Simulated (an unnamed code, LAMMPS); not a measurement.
# Hybrid functionals on amorphous Ga2O3 (100 atoms), part 2 of 4

Wanted: a ladder of functionals for amorphous Ga2O3 (100 atoms) at one geometry.

unnamed code; Kohn-Sham DFT, PBE, PAW (set soft_2), plane waves.

The cell: 40 Ga and 60 O. The quench rate of 200 K/ps far exceeds what a furnace or splat quench reaches. The network of bonds at the start is that of the classical potential that made the cell. The Brillouin zone is sampled at Γ only, in a cell whose shortest periodic width is 10 Å.

So far. Step 3 (Plane-wave single point): The r.m.s. force component of 0.37 eV/Å and the pressure of 4.6 GPa set the scale for the differences below.

### Step 4. Functional HSE06

HSE06 mixes in a quarter of exact exchange at short range, which counters self-interaction, at a higher cost.

This step: Kohn-Sham DFT, HSE06, PAW (set soft_2), plane waves (unnamed code).

input.yaml reads:

```yaml
crystal:
  lattice:
    - [10.05578, 0.0, 0.0]
    - [0.0, 10.05578, 0.0]
    - [0.0, 0.0, 10.05578]
  atoms:
    [... the 100 atom lines of step 3 ...]
kpoints:
  mp_grid: { grid: [1, 1, 1] }
hamiltonian:
  xc: hse06
scf:
  occupations: { method: fixed }
output:
  forces: true
  stress: true
  populations: true
  dos:
    method: { smearing: { sigma: 0.08 } }
    de: 0.1
    projected: { site_lists: { Ga: [Ga], O: [O] } }
  eigenvalues: true
```

Launch:

```
dft run input.yaml --threads 4 --pin off --max-ram 8192MiB --backend cpu --events-out ev --progress --plain --runs-dir out
```

Log:

```text
Warning: output.stress: scf.convergence.dr2_threshold = 1e-7 eV (the SCF's general default) is looser than the 1.6e-9 eV advised for a printed stress (1e-10 eV for each atom of the cell: 100, of which 16 are counted). What an SCF threshold leaves in a stress goes as its square root, and in the free energy as the threshold itself, and one threshold admits the most on a small cell: [...]
Warning: output.stress: scf.exx.energy_threshold = 1e-6 eV is looser than the 1.6e-7 eV advised for a stress under a hybrid functional (1e-8 eV for each atom of the cell: 100, of which 16 are counted). Every SCF of the exchange loop can meet its threshold on dr2 while the loop round them stops early: [...]
exact exchange: scf.exx.singularity resolves to wigner_seitz, which cuts the screened interaction at the faces of the exchange supercell's Wigner-Seitz cell, so that each pair interacts once, at the shortest of its separations (the periodic images that this leaves out come, [...]
[...]
davidson cushion auto → on  (no smearing: the cushion is to keep the highest requested band from converging to the state above it; pin scf.eigensolver.cushion to override)
Crystal: 100 atoms, lattice volume = 1016.828 Å³
Basis set: ecut = 420 eV, 19933 PW (Γ), exchange–correlation on 144×144×144 points (8 copies of the dense FFT grid, shifted against one another)
Bands: 540, of which v1, the nominal top of the filled ones, is band 440 counted from 1 (439 counted from 0)
Symmetry: 1 space group operations
[...]
k-points: 1
[...]
SCF iter   1: F=—  HF=-185379.909556 eV  |F-HF|=—  |Δ(HF+E_count)|=         —  Δρ=2.81e-3  dr2=9.91e-2  ethr=1.77e-3  ⟨swp⟩=9.0  Hψ=2457  notcnv=0
[...]
SCF iter   4: F=—  HF=-185379.916022 eV  |F-HF|=—  |Δ(HF+E_count)|=   3.24e-3  Δρ=3.71e-4  dr2=9.89e-4  ethr=4.19e-7  ⟨swp⟩=3.0  Hψ=1404  notcnv=0
SCF iter   5: F=-185379.916138 eV  HF=-185379.916185 eV  |F-HF|=4.67e-5  |Δ(HF+E_count)|=   1.63e-4  Δρ=1.30e-4  dr2=1.29e-4  ethr=1.12e-7  ⟨swp⟩=3.0  Hψ=1398  notcnv=0
SCF 1 stopped early in 5 iterations: F = -185379.916138 eV  dr2 = 1.29e-4
[...]
Exchange kernel: α = 0.2500, screened, ω = 0.2079 Å⁻¹, Wigner–Seitz truncation, v(0) = 908.4957 eV·Å³, q-mesh 1×1×1, nearest image of the exchange supercell L = 10.06 Å, pair-density grid 50×50×50, without the augmentation charges, whose exchange is taken in its separable form (sized by the pseudopotential files, [...]
Frozen-core exchange: fock
SCF iter   1: F=—  HF=-185391.531403 eV  |F-HF|=—  |Δ(HF+E_count)|=         —  Δρ=1.80e-2  dr2=1.45e0  ethr=1.47e-7  ⟨swp⟩=9.0  Hψ=3087  notcnv=0
[...]
SCF iter   6: F=—  HF=-185391.390050 eV  |F-HF|=—  |Δ(HF+E_count)|=   1.49e-3  Δρ=5.13e-4  dr2=2.88e-3  ethr=1.47e-7  ⟨swp⟩=4.0  Hψ=1739  notcnv=0
SCF iter   7: F=-185391.389235 eV  HF=-185391.389370 eV  |F-HF|=1.34e-4  |Δ(HF+E_count)|=   6.80e-4  Δρ=1.20e-4  dr2=1.76e-4  ethr=1.47e-7  ⟨swp⟩=3.0  Hψ=1368  notcnv=0
SCF 2 stopped early in 7 iterations: F = -185391.389235 eV  dr2 = 1.76e-4
  Residual-converged pass: ⟨swp⟩=4.0  Hψ=1899  notcnv=0  max |occ|·‖R‖ = 2.6e-6 eV (tolerance 6.7e-6 eV)  dr2=1.75e-4  dr2_onsite=7.08e-6  max |Δocc| = 0.0e0
hybrid outer 1: dexx = +5.309e-1 eV, tail = 1.53e-3 eV
[...]
Frozen-core exchange: fock
SCF iter   1: F=—  HF=-185391.375156 eV  |F-HF|=—  |Δ(HF+E_count)|=         —  Δρ=6.26e-5  dr2=3.58e-5  ethr=8.67e-7  ⟨swp⟩=4.0  Hψ=1293  notcnv=0
[...]
SCF iter   5: F=—  HF=-185391.375214 eV  |F-HF|=—  |Δ(HF+E_count)|=   1.24e-7  Δρ=1.41e-6  dr2=1.84e-8  ethr=5.49e-11  ⟨swp⟩=3.0  Hψ=1453  notcnv=0
SCF iter   6: F=-185391.375214 eV  HF=-185391.375214 eV  |F-HF|=2.18e-9  |Δ(HF+E_count)|=   2.62e-9  Δρ=7.34e-7  dr2=7.45e-9  ethr=5.89e-12 (applied; sched 1.73e-12)  ⟨swp⟩=3.0  Hψ=1267  notcnv=0
SCF 3 converged in 6 iterations: F = -185391.375214 eV  dr2 = 7.45e-9
[...]
hybrid outer 2: dexx = +2.882e-5 eV, tail = 4.07e-7 eV, Δε = 3.89e-3 eV (about 7.57e-5 eV left of the loop's levels), ΔF = 6.12e-3 eV/Å (tail 6.79e-4)
[...]
Frozen-core exchange: fock
SCF iter   1: F=—  HF=-185391.375209 eV  |F-HF|=—  |Δ(HF+E_count)|=         —  Δρ=2.75e-6  dr2=7.33e-8  ethr=2.31e-10  ⟨swp⟩=8.0  Hψ=1452  notcnv=0
SCF iter   2: F=-185391.375209 eV  HF=-185391.375209 eV  |F-HF|=9.90e-10  |Δ(HF+E_count)|=   1.99e-8  Δρ=5.01e-7  dr2=4.53e-9  ethr=7.64e-12  ⟨swp⟩=4.0  Hψ=1450  notcnv=0
SCF 4 converged in 2 iterations: F = -185391.375209 eV  dr2 = 4.53e-9
[...]
hybrid SCF converged: 3 outer / 15 inner (+5 warm-up), last move |dexx| = 1.38e-8 eV, tail = 1.04e-8 eV
Stability not checked: this state was not tested for a lower state beside it, because the functional holds exact exchange (a hybrid, or Hartree-Fock), whose exchange loop this test does not read (fock_operator; see scf.lower_state_search)
Free energy (F): -185391.375209 eV
Frozen-core exchange: fock
[...]
Internal energy: -185391.375209 eV  (E = F + TS)
E sigma→0 (E₀):  -185391.375209 eV
Fermi energy:    7.781719 eV
[...]
Σ components = -185391.375209   (vs F -185391.375209, Δ=-2.91e-11)
--- Forces (eV/Å), atoms counted from 1 ---
  atom   1  Ga    -0.38099924     0.59583479    -0.77239678
  atom   2  Ga    -0.31133764    -0.05426342    -0.33785294
  atom   3  Ga    -0.47025422    -0.61239904     0.44522503
  atom   4  Ga    -0.25481152    -0.51537913    -0.16527923
[...]
atom 100  O      0.06143009     0.09748137     0.12553265
  max |Σ_I F_I| component: 3.71e-4 eV/Å
--- Stress (GPa, compression-positive) ---
       -2.351775      -1.206838      -2.891640
       -1.206838      -5.417532       1.406544
       -2.891640       1.406544      -5.631346
  P = ⅓ Tr σ = -4.4669 GPa (-44.669 kbar)
--- Band table (eV) ---
[...]
--- Löwdin populations: 100 sites ---
  site symbol       q [e]
     0     Ga     11.8887
     1     Ga     11.8849
     2     Ga     11.8792
[...]
99      O      6.6769
  spilling = 0.003418 (of n_electrons = 880.000000)
```

Elapsed: 6.5 min, on 4 threads of Arm Neoverse V2, shared host; peak memory 4.4 GiB.

The program notes that the exchange threshold is loose for the stress and the SCF threshold is loose for the stress.

Forces differ from the reference by 114 meV/Å r.m.s., 31 % of their size; the pressure by -9.0 GPa and the gap by +1.7 eV. It took 6.5 min and 20 cycles; the reference's time can't be set against it, since the two runs asked for unlike analyses.

Numbers from this run:

| Item | Value |
| --- | --- |
| free energy | -185391.3752 eV |
| free energy per atom | -1853.9138 eV/atom |
| SCF cycles | 20 |
| pressure | -4.467 GPa |
| r.m.s. force component | 0.4183 eV/Å |
| longest force | 1.444 eV/Å |
| Fermi energy | 7.782 eV |
| gap (highest filled to lowest empty level) | 3.268 eV |
| spilling of the projection | 0.003418 |

Length of the force by element and coordination:

```csv
element,coordination,atoms,mean length of the force (eV/Å),spread,least,most
Ga,all,40,0.693,0.275,0.248,1.40
Ga,4,1,0.776,0,0.776,0.776
Ga,5,12,0.811,0.317,0.355,1.40
Ga,6,25,0.629,0.246,0.248,1.11
Ga,7,2,0.744,0.103,0.641,0.848
O,all,60,0.652,0.281,0.170,1.44
O,3,16,0.766,0.334,0.170,1.44
O,4,40,0.616,0.246,0.174,1.15
O,5,4,0.562,0.233,0.333,0.951
```

Löwdin charges by element and coordination (they lack the spilled electrons, 0.030 e an atom on average):

```csv
element,coordination,atoms,mean charge (e),spread,least,most
Ga,all,40,1.11,0.0192,1.08,1.16
Ga,4,1,1.16,0,1.16,1.16
Ga,5,12,1.12,0.0155,1.10,1.16
Ga,6,25,1.10,0.016,1.08,1.13
Ga,7,2,1.12,0.0024,1.11,1.12
O,all,60,-0.690,0.0182,-0.730,-0.660
O,3,16,-0.702,0.0156,-0.729,-0.671
O,4,40,-0.684,0.0176,-0.730,-0.660
O,5,4,-0.697,0.0061,-0.704,-0.688
```

States in the cell by windows of 1 eV, zero at the Fermi level; the larger projections on atomic orbitals stand beside the total:

```csv
from (eV),to (eV),total,O p,Ga p,Ga d
-18,-17,0.1,0.0,0.0,0.0
-17,-16,0.0,0.0,0.0,0.0
-16,-15,239.5,3.3,0.7,234.2
-15,-14,152.3,1.3,1.4,141.7
-14,-13,8.2,0.1,0.1,6.4
-13,-8,0.0,0.0,0.0,0.0
-8,-7,19.9,12.5,1.1,0.3
-7,-6,26.5,17.1,1.9,0.4
-6,-5,35.2,24.2,4.4,0.5
-5,-4,44.4,32.9,6.5,0.6
-4,-3,46.0,37.1,6.1,0.6
-3,-2,55.5,47.9,5.1,0.7
-2,-1,65.1,59.9,2.7,0.9
-1,0,66.3,63.4,1.0,0.7
0,1,0.9,0.9,0.0,0.0
1,3,0.0,0.0,0.0,0.0
3,4,2.0,0.1,0.0,0.0
4,5,0.0,0.0,0.0,0.0
```

The curve was stored every 0.100 eV, coarse against its broadening of 0.08 eV, so these counts are rough.

With fixed occupations the program's Fermi level is the highest filled level; weight inside the gap is the broadening of levels at its edges.

Between -22 and -18 eV lie 120 more states.

The levels nearest the highest filled one (over half full), pooled over k-points and spins:

```csv
level less the highest filled one (eV),occupation
-0.276,2
-0.219,2
-0.171,2
-0.156,2
-0.111,2
0,2
3.27,0
5.94,0
6.02,0
6.16,0
6.26,0
6.29,0
```

### Step 5. Functional r2SCAN (500 eV)

The meta-GGA r2SCAN uses the kinetic energy density as well as the density and its gradient. Besides, the cutoff goes from 420 to 500 eV.

This step: Kohn-Sham DFT, r2SCAN, PAW (set soft_2), plane waves (unnamed code).

input.yaml: that of step 4 with these lines changed.

```diff
@@ -10,3 +10,3 @@
 hamiltonian:
-  xc: hse06
+  xc: r2scan
 scf:
```

Log:

```text
[...]
Crystal: 100 atoms, lattice volume = 1016.828 Å³
Basis set: ecut = 500 eV, 25725 PW (Γ), exchange–correlation on 300×300×300 points (64 copies of the dense FFT grid, shifted against one another)
Bands: 540, of which v1, the nominal top of the filled ones, is band 440 counted from 1 (439 counted from 0)
Symmetry: 1 space group operations
[...]
k-points: 1
[...]
SCF iter   1: F=—  HF=-185754.282201 eV  |F-HF|=—  |Δ(HF+E_count)|=         —  Δρ=1.52e-2  dr2=1.27e0  dr2_τ=3.80e0  ethr=1.77e-3  ⟨swp⟩=5.0  Hψ=1663  notcnv=0  defer=97
[...]
SCF iter   9: F=—  HF=-185756.087879 eV  |F-HF|=—  |Δ(HF+E_count)|=   2.53e-8  Δρ=4.60e-6  dr2=1.70e-7  dr2_τ=2.38e-8  ethr=8.33e-11  ⟨swp⟩=2.0  Hψ=885  notcnv=0  defer=93
SCF iter  10: F=-185756.087879 eV  HF=-185756.087879 eV  |F-HF|=2.71e-9  |Δ(HF+E_count)|=   3.74e-8  Δρ=8.78e-7  dr2=8.70e-9  dr2_τ=5.56e-10  ethr=1.14e-11  ⟨swp⟩=12.0  Hψ=2476  notcnv=0
SCF 1 converged in 10 iterations: F = -185756.087879 eV  dr2 = 8.70e-9
[...]
SCF converged after 10 iterations
Free energy (F): -185756.087879 eV
[...]
Internal energy: -185756.087879 eV  (E = F + TS)
E sigma→0 (E₀):  -185756.087879 eV
Fermi energy:    8.616910 eV
[...]
Σ components = -185756.087879   (vs F -185756.087879, Δ=0.00e0)
--- Forces (eV/Å), atoms counted from 1 ---
  atom   1  Ga    -0.34553516     0.58406218    -0.72202733
  atom   2  Ga    -0.32141632    -0.03746773    -0.34316764
  atom   3  Ga    -0.46889051    -0.60377714     0.42280579
  atom   4  Ga    -0.26539943    -0.50209774    -0.14141658
[...]
atom 100  O      0.07043789     0.06232458     0.12343471
  max |Σ_I F_I| component: 9.19e-5 eV/Å
--- Stress (GPa, compression-positive) ---
       -2.039185      -1.150775      -2.886051
       -1.150776      -5.114255       1.419574
       -2.886053       1.419575      -5.296779
  P = ⅓ Tr σ = -4.1501 GPa (-41.501 kbar)
--- Band table (eV) ---
[...]
--- Löwdin populations: 100 sites ---
  site symbol       q [e]
     0     Ga     11.9029
     1     Ga     11.8970
     2     Ga     11.8876
[...]
99      O      6.6696
  spilling = 0.003327 (of n_electrons = 880.000000)
```

Wall time 48 s (4 threads); peak memory 3.1 GiB.

Forces differ from the reference by 88 meV/Å r.m.s., 24 % of their size; the pressure by -8.7 GPa and the gap by +0.62 eV. It took 48 s and 10 cycles; the reference's time can't be set against it, since the two runs asked for unlike analyses.

### Step 6. Functional LDA

LDA has no gradient correction and tends to overbind.

This step: Kohn-Sham DFT, LDA, PAW (set soft_2), plane waves (unnamed code).

input.yaml: that of step 5 with these lines changed.

```diff
@@ -10,3 +10,3 @@
 hamiltonian:
-  xc: r2scan
+  xc: lda
 scf:
```

Log:

```text
[...]
Crystal: 100 atoms, lattice volume = 1016.828 Å³
Basis set: ecut = 420 eV, 19933 PW (Γ)
Bands: 540, of which v1, the nominal top of the filled ones, is band 440 counted from 1 (439 counted from 0)
Symmetry: 1 space group operations
[...]
k-points: 1
[...]
SCF iter   1: F=—  HF=-181618.663411 eV  |F-HF|=—  |Δ(HF+E_count)|=         —  Δρ=1.93e-2  dr2=3.12e0  ethr=1.77e-3  ⟨swp⟩=5.0  Hψ=1626  notcnv=0  defer=97
[...]
SCF iter   9: F=—  HF=-181617.753786 eV  |F-HF|=—  |Δ(HF+E_count)|=   1.45e-7  Δρ=5.80e-6  dr2=2.79e-7  ethr=1.39e-10  ⟨swp⟩=2.0  Hψ=889  notcnv=0  defer=91
SCF iter  10: F=-181617.753786 eV  HF=-181617.753786 eV  |F-HF|=1.72e-8  |Δ(HF+E_count)|=   5.00e-8  Δρ=1.71e-6  dr2=2.91e-8  ethr=1.14e-11  ⟨swp⟩=12.0  Hψ=2447  notcnv=0
SCF 1 converged in 10 iterations: F = -181617.753786 eV  dr2 = 2.91e-8
[...]
SCF converged after 10 iterations
Free energy (F): -181617.753786 eV
[...]
Internal energy: -181617.753786 eV  (E = F + TS)
E sigma→0 (E₀):  -181617.753786 eV
Fermi energy:    8.633630 eV
[...]
Σ components = -181617.753786   (vs F -181617.753786, Δ=0.00e0)
--- Forces (eV/Å), atoms counted from 1 ---
  atom   1  Ga    -0.35561488     0.54793282    -0.69627634
  atom   2  Ga    -0.36380246    -0.04349340    -0.34203430
  atom   3  Ga    -0.47196218    -0.60782747     0.42488020
  atom   4  Ga    -0.26405677    -0.48678402    -0.12638022
[...]
atom 100  O      0.00847770     0.07532158     0.15912230
  max |Σ_I F_I| component: 3.43e-5 eV/Å
--- Stress (GPa, compression-positive) ---
       -7.128404      -1.104090      -2.702545
       -1.104090      -9.950207       1.344064
       -2.702545       1.344064     -10.170771
  P = ⅓ Tr σ = -9.0831 GPa (-90.831 kbar)
--- Band table (eV) ---
[...]
--- Löwdin populations: 100 sites ---
  site symbol       q [e]
     0     Ga     12.0344
     1     Ga     12.0248
     2     Ga     12.0075
[...]
99      O      6.5932
  spilling = 0.003176 (of n_electrons = 880.000000)
```

Elapsed: 23 s, on 4 threads; peak memory 1.6 GiB; 89 s of CPU time.

Forces differ from the reference by 104 meV/Å r.m.s., 28 % of their size; the pressure by -14 GPa and the gap by -0.084 eV.

### Step 7. Functional PBE0

PBE0 mixes in a quarter of exact exchange at all ranges.

This step: Kohn-Sham DFT, PBE0, PAW (set soft_2), plane waves (unnamed code).

input.yaml: that of step 6 with these lines changed.

```diff
@@ -10,3 +10,3 @@
 hamiltonian:
-  xc: lda
+  xc: pbe0
 scf:
```

Log:

```text
[...]
Crystal: 100 atoms, lattice volume = 1016.828 Å³
Basis set: ecut = 420 eV, 19933 PW (Γ), exchange–correlation on 144×144×144 points (8 copies of the dense FFT grid, shifted against one another)
Bands: 540, of which v1, the nominal top of the filled ones, is band 440 counted from 1 (439 counted from 0)
Symmetry: 1 space group operations
[...]
k-points: 1
[...]
SCF iter   1: F=—  HF=-185379.861046 eV  |F-HF|=—  |Δ(HF+E_count)|=         —  Δρ=2.80e-3  dr2=9.91e-2  ethr=1.77e-3  ⟨swp⟩=9.0  Hψ=2457  notcnv=0
[...]
SCF iter   4: F=—  HF=-185379.867535 eV  |F-HF|=—  |Δ(HF+E_count)|=   3.27e-3  Δρ=3.72e-4  dr2=1.02e-3  ethr=4.18e-7  ⟨swp⟩=3.0  Hψ=1421  notcnv=0
SCF iter   5: F=-185379.867638 eV  HF=-185379.867680 eV  |F-HF|=4.21e-5  |Δ(HF+E_count)|=   1.45e-4  Δρ=1.28e-4  dr2=1.24e-4  ethr=1.16e-7  ⟨swp⟩=3.0  Hψ=1393  notcnv=0
SCF 1 stopped early in 5 iterations: F = -185379.867638 eV  dr2 = 1.24e-4
[...]
Frozen-core exchange: fock
SCF iter   1: F=—  HF=-185398.128436 eV  |F-HF|=—  |Δ(HF+E_count)|=         —  Δρ=1.69e-2  dr2=1.30e0  ethr=1.41e-7  ⟨swp⟩=9.0  Hψ=3081  notcnv=0
[...]
SCF iter   6: F=—  HF=-185398.207444 eV  |F-HF|=—  |Δ(HF+E_count)|=   1.65e-3  Δρ=2.96e-4  dr2=1.25e-3  ethr=1.41e-7  ⟨swp⟩=4.0  Hψ=1678  notcnv=0
SCF iter   7: F=-185398.207181 eV  HF=-185398.207202 eV  |F-HF|=2.11e-5  |Δ(HF+E_count)|=   2.42e-4  Δρ=5.21e-5  dr2=1.16e-4  ethr=9.95e-8  ⟨swp⟩=3.0  Hψ=1336  notcnv=0
SCF 2 stopped early in 7 iterations: F = -185398.207181 eV  dr2 = 1.16e-4
[...]
hybrid outer 1: dexx = +6.721e-1 eV, tail = 1.44e-3 eV
Frozen-core exchange: fock
SCF iter   1: F=—  HF=-185398.193633 eV  |F-HF|=—  |Δ(HF+E_count)|=         —  Δρ=8.26e-5  dr2=6.22e-5  ethr=8.20e-7  ⟨swp⟩=4.0  Hψ=1293  notcnv=0
[...]
SCF iter   5: F=—  HF=-185398.193678 eV  |F-HF|=—  |Δ(HF+E_count)|=   4.73e-7  Δρ=4.04e-6  dr2=1.17e-7  ethr=1.46e-11  ⟨swp⟩=10.0  Hψ=1624  notcnv=0
SCF iter   6: F=-185398.193678 eV  HF=-185398.193678 eV  |F-HF|=4.71e-9  |Δ(HF+E_count)|=   2.82e-8  Δρ=1.03e-6  dr2=8.88e-9  ethr=1.27e-11  ⟨swp⟩=3.0  Hψ=1404  notcnv=0
SCF 3 converged in 6 iterations: F = -185398.193678 eV  dr2 = 8.88e-9
[...]
Frozen-core exchange: fock
SCF iter   1: F=—  HF=-185398.193674 eV  |F-HF|=—  |Δ(HF+E_count)|=         —  Δρ=2.12e-6  dr2=4.87e-8  ethr=2.22e-10  ⟨swp⟩=8.0  Hψ=1448  notcnv=0
[...]
SCF iter   2: F=-185398.193674 eV  HF=-185398.193674 eV  |F-HF|=1.37e-9  |Δ(HF+E_count)|=   1.10e-8  Δρ=5.32e-7  dr2=4.60e-9  ethr=4.93e-12  ⟨swp⟩=4.0  Hψ=1407  notcnv=0
SCF 4 converged in 2 iterations: F = -185398.193674 eV  dr2 = 4.60e-9
[...]
Free energy (F): -185398.193674 eV
Frozen-core exchange: fock
[...]
Internal energy: -185398.193674 eV  (E = F + TS)
E sigma→0 (E₀):  -185398.193674 eV
Fermi energy:    7.377043 eV
[...]
Σ components = -185398.193674   (vs F -185398.193674, Δ=0.00e0)
--- Forces (eV/Å), atoms counted from 1 ---
  atom   1  Ga    -0.38352031     0.59401095    -0.77425163
  atom   2  Ga    -0.30850939    -0.05990616    -0.34169249
  atom   3  Ga    -0.47750128    -0.61385593     0.44899300
  atom   4  Ga    -0.24968750    -0.51719686    -0.16300580
[...]
atom 100  O      0.06419010     0.09581100     0.12366131
  max |Σ_I F_I| component: 4.12e-4 eV/Å
--- Stress (GPa, compression-positive) ---
       -2.483578      -1.212073      -2.894530
       -1.212073      -5.560430       1.406832
       -2.894530       1.406832      -5.773109
  P = ⅓ Tr σ = -4.6057 GPa (-46.057 kbar)
--- Band table (eV) ---
[...]
--- Löwdin populations: 100 sites ---
  site symbol       q [e]
     0     Ga     11.8897
     1     Ga     11.8856
     2     Ga     11.8799
[...]
99      O      6.6761
  spilling = 0.003410 (of n_electrons = 880.000000)
```

The job ended after 6.7 min (4 threads; peak memory 4.3 GiB).

Forces differ from the reference by 115 meV/Å r.m.s., 31 % of their size; the pressure by -9.2 GPa and the gap by +2.5 eV. It took 6.7 min and 20 cycles; the reference's time can't be set against it, since the two runs asked for unlike analyses.

[end of part 2 of 4]

[Logs are printed without paths, hosts, clocks, repeated set-up lines and the standing remarks that a program may print on its own settings, such as how far it seeks lower states.]

[Hosts, paths, dates, database ids (printed as entryN), source tags and the programs' standing remarks are cut or masked in the printed files.]
